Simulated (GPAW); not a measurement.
## STM contrast on B/W(100)

Aim: Tersoff-Hamann images of B/W(100) at several biases.

Program: GPAW 26.7.0. Level of theory: GPAW, PAW setups; slab in vacuum, relaxation, in the first sound run; inputs show where later runs differ. Results are calculated unless marked as measured.

## Step 1: The structure

The cell holds 6 atoms: 5 W and 1 B. Its edges and angles: a = 3.160 Å, b = 3.160 Å, c = 26.206 Å, α = 90.0°, β = 90.0°, γ = 90.0°. Vacuum lies along c.

## Step 2: Relaxation

Forces are removed first; all later runs use this geometry. The lowest 3 atoms are held at bulk positions and keep their forces.

File run.py:

```python
import json
import numpy as np
from ase import Atoms
from ase.constraints import FixAtoms
from ase.optimize import BFGS
from gpaw import GPAW, PW

slab = Atoms(
    ['W', 'W', 'W', 'W', 'W', 'B'],
    positions=[
        [0.00000, 0.00000, 9.00000],
        [1.58000, 1.58000, 10.58000],
        [0.00000, 0.00000, 12.16000],
        [1.58000, 1.58000, 13.74000],
        [0.00000, 0.00000, 15.32000],
        [1.58000, 0.00000, 17.20552]],
    cell=[[3.16, 0.0, 0.0], [0.0, 3.16, 0.0], [0.0, 0.0, 26.20552]],
    pbc=[True, True, False])

slab.calc = GPAW(mode=PW(500), xc='PBE', kpts={'size': (10, 10, 1), 'gamma': True},
                 occupations={'name': 'fermi-dirac', 'width': 0.1}, nbands='200%',
                 convergence={'density': 1e-05}, maxiter=200,
                 poissonsolver={'dipolelayer': 'xy'},
                 symmetry={'tolerance': 1e-3, 'extra_ids': [1, 1, 1, 0, 0, 0]}, txt='slab.txt')
result = {}
slab.set_constraint(FixAtoms([0, 1, 2]))
path = []
opt = BFGS(slab, maxstep=0.2)
opt.attach(lambda: path.append((slab.get_potential_energy(), slab.positions.tolist(), slab.get_forces().tolist())))
result['relaxed'] = bool(opt.run(fmax=0.03, steps=40))
result['path'] = path
energy = slab.get_potential_energy()
fermi = slab.calc.get_fermi_level()
v = slab.calc.get_electrostatic_potential().mean((0, 1)) - fermi
n = slab.calc.get_pseudo_density().mean((0, 1))
L = slab.cell[2, 2]
z = np.arange(len(v)) * L / len(v)
low, high = slab.positions[:, 2].min(), slab.positions[:, 2].max()
below, above = np.interp([low - 6.8, high + 6.8], z, v)
slopes = [np.interp(x, z, np.gradient(v, z)) for x in (low - 6.8, high + 6.8)]
eps = np.array([[slab.calc.get_eigenvalues(k, s) for k in range(len(slab.calc.get_ibz_k_points()))]
                for s in range(slab.calc.get_number_of_spins())]) - fermi
top, bottom = eps[eps < 0].max(), eps[eps > 0].min()
dipole = slab.get_dipole_moment()[2]
print(f'energy {energy:.4f} eV, Fermi level {fermi:.4f} eV, dipole {dipole:.5f} e A')
print(f'potential 6.8 A off the faces, from the Fermi level: lower {below:.4f} eV, upper {above:.4f} eV')
print(f'slope of the potential there: lower {slopes[0]:.5f}, upper {slopes[1]:.5f} eV/A')
print(f'nearest levels on the mesh: {top:.4f} and {bottom:.4f} eV')
print('magnetic moment', round(slab.get_magnetic_moment(), 3))
result.update(energy=energy, fermi=fermi, dipole=dipole, below=below, above=above, slopes=slopes, edges=[top, bottom],
              z=z.tolist(), v=v.tolist(), n=n.tolist(), positions=slab.positions.tolist(),
              forces=slab.get_forces(apply_constraint=False).tolist(), moments=slab.get_magnetic_moments().tolist())
json.dump(result, open('result.json', 'w'))
```

Run with:

```sh
> OMP_NUM_THREADS=1 OPENBLAS_NUM_THREADS=1 python run.py
```

The log of the run:

```text
Step          Energy          fmax
BFGS:    0      -57.456180        2.647639
BFGS:    1      -57.632560        2.555908
BFGS:    2      -58.214572        0.771336
BFGS:    3      -58.223316        0.921597
BFGS:    4      -58.234549        0.588496
BFGS:    5      -58.250681        0.479003
BFGS:    6      -58.269340        0.508499
BFGS:    7      -58.279744        0.495277
BFGS:    8      -58.290737        0.506522
BFGS:    9      -58.296492        0.375054
BFGS:   10      -58.301666        0.126857
BFGS:   11      -58.302663        0.041306
BFGS:   12      -58.302735        0.005149
energy -58.2049 eV, Fermi level 1.5312 eV, dipole -0.04625 e A
potential 6.8 A off the faces, from the Fermi level: lower 4.2602 eV, upper 5.1045 eV
slope of the potential there: lower -0.00006, upper 0.00002 eV/A
nearest levels on the mesh: -0.0088 and 0.0000 eV
magnetic moment 0.0
```

Run time: 87 min. Hardware: 1 thread of Intel Xeon Platinum 8488C (Sapphire Rapids), shared host; peak memory 0.56 GiB.

Step by step:

```tsv
step	energy less that of the first step (eV)	largest force (eV/Å)
1	0.0000	2.6476
2	-0.1764	2.5559
3	-0.7598	0.7713
4	-0.7691	0.9216
5	-0.7803	0.5885
6	-0.7966	0.4790
7	-0.8156	0.5085
8	-0.8262	0.4953
9	-0.8376	0.5065
10	-0.8434	0.3751
11	-0.8484	0.1269
12	-0.8492	0.0413
13	-0.8492	0.0051
```

The atoms that moved most (Å):

```tsv
atom	dx	dy	dz	length
B6	0.000	0.000	-0.436	0.436
W5	0.000	0.000	0.050	0.050
W4	0.000	0.000	0.037	0.037
```

Final coordinates:

```xyz
6
Lattice="3.1600 0.0000 0.0000 0.0000 3.1600 0.0000 0.0000 0.0000 26.2055" Properties=species:S:1:pos:R:3
W     0.0000    0.0000    9.0000
W     1.5800    1.5800   10.5800
W     0.0000    0.0000   12.1600
W     1.5800    1.5800   13.7767
W     0.0000    0.0000   15.3700
B     1.5800    0.0000   16.7697
```

This step gave:

```yaml
dipole_along_the_normal: -0.04625 e·Å
levels_nearest_the_fermi_level_on_the_mesh: -0.008754, 2.09e-6 eV from the Fermi level
upper_work_function: 5.104 eV
lower_work_function: 4.260 eV
```

Electrostatic potential energy of an electron (without an applied field's), less the Fermi level, planar mean against z:

z (Å), electrostatic potential energy of an electron (without an applied field's), less the Fermi level, planar mean (eV) and a bar from the least value:
```
      0.0        4.7 #############################
      0.5        4.3 #############################
      1.0        4.3 #############################
      1.5        4.3 #############################
      2.0        4.3 #############################
      2.5        4.3 #############################
      3.0        4.3 #############################
      3.5        4.3 #############################
      4.0        4.3 #############################
      4.5        4.3 #############################
      5.0        4.3 #############################
      5.5        4.2 #############################
      6.0        4.2 #############################
      6.5        4.1 #############################
      7.0        3.7 ############################
      7.5        2.7 ###########################
      8.0       -0.4 #######################
      8.5       -9.7 ############
      9.0      -19.9 
      9.5      -11.7 ##########
     10.0      -10.3 ############
     10.5      -20.2 
     11.0      -13.9 #######
     11.5       -9.7 ############
     12.0      -19.3 #
     12.5      -15.5 ######
     13.0       -8.4 ##############
     13.5      -16.8 ####
     14.0      -18.0 ###
     14.5       -8.8 ##############
     15.0      -14.6 #######
     15.5      -19.0 #
     16.0       -7.1 ################
     16.5       -4.8 ##################
     17.0       -3.6 ####################
     17.5        2.6 ###########################
     18.0        4.5 #############################
     18.5        5.0 ##############################
     19.0        5.1 ##############################
     19.5        5.1 ##############################
     20.0        5.1 ##############################
     20.5        5.1 ##############################
     21.0        5.1 ##############################
     21.5        5.1 ##############################
     22.0        5.1 ##############################
     22.5        5.1 ##############################
     23.0        5.1 ##############################
     23.5        5.1 ##############################
     24.0        5.1 ##############################
     24.5        5.1 ##############################
     25.0        5.1 ##############################
     25.5        5.1 ##############################
     26.0        4.9 ##############################
```

The pseudo valence density, planar mean oscillates, so the rows of the table below give means over windows of 1.59 Å about each position, cut where the curve ends. Its maxima inside the range that stand out by 2 % of the span (Å: e/Å³): 9.0: 1.34, 10.7: 1.32, 12.2: 1.37, 13.9: 1.34, 15.3: 1.34. Its minima: 9.7: 0.534, 11.4: 0.524, 12.9: 0.503, 14.6: 0.515.

Table of pseudo valence density, planar mean by z; means over each step:

```tsv
z (Å)	pseudo valence density, planar mean (e/Å³)
3.98	2.7e-5
5.57	9.5e-4
7.16	0.0329
8.75	0.757
10.34	0.884
11.93	0.884
13.52	0.871
15.11	0.863
16.70	0.280
18.29	0.0247
19.88	2.7e-4
21.47	2.6e-6
```

The relaxation lowered the energy of the cell by 0.849 eV (energies extrapolated to zero smearing; the optimiser's log prints free energies). The largest force left on a free atom is 0.0051 eV/Å.

(Part 1 of 2 ends here.)

[Logs are printed without paths, hosts, clocks, repeated set-up lines and the standing remarks that a program may print on its own settings, such as how far it seeks lower states.]

[Hosts, paths, dates, database ids (printed as entryN), source tags and the programs' standing remarks are cut or masked in the printed files.]
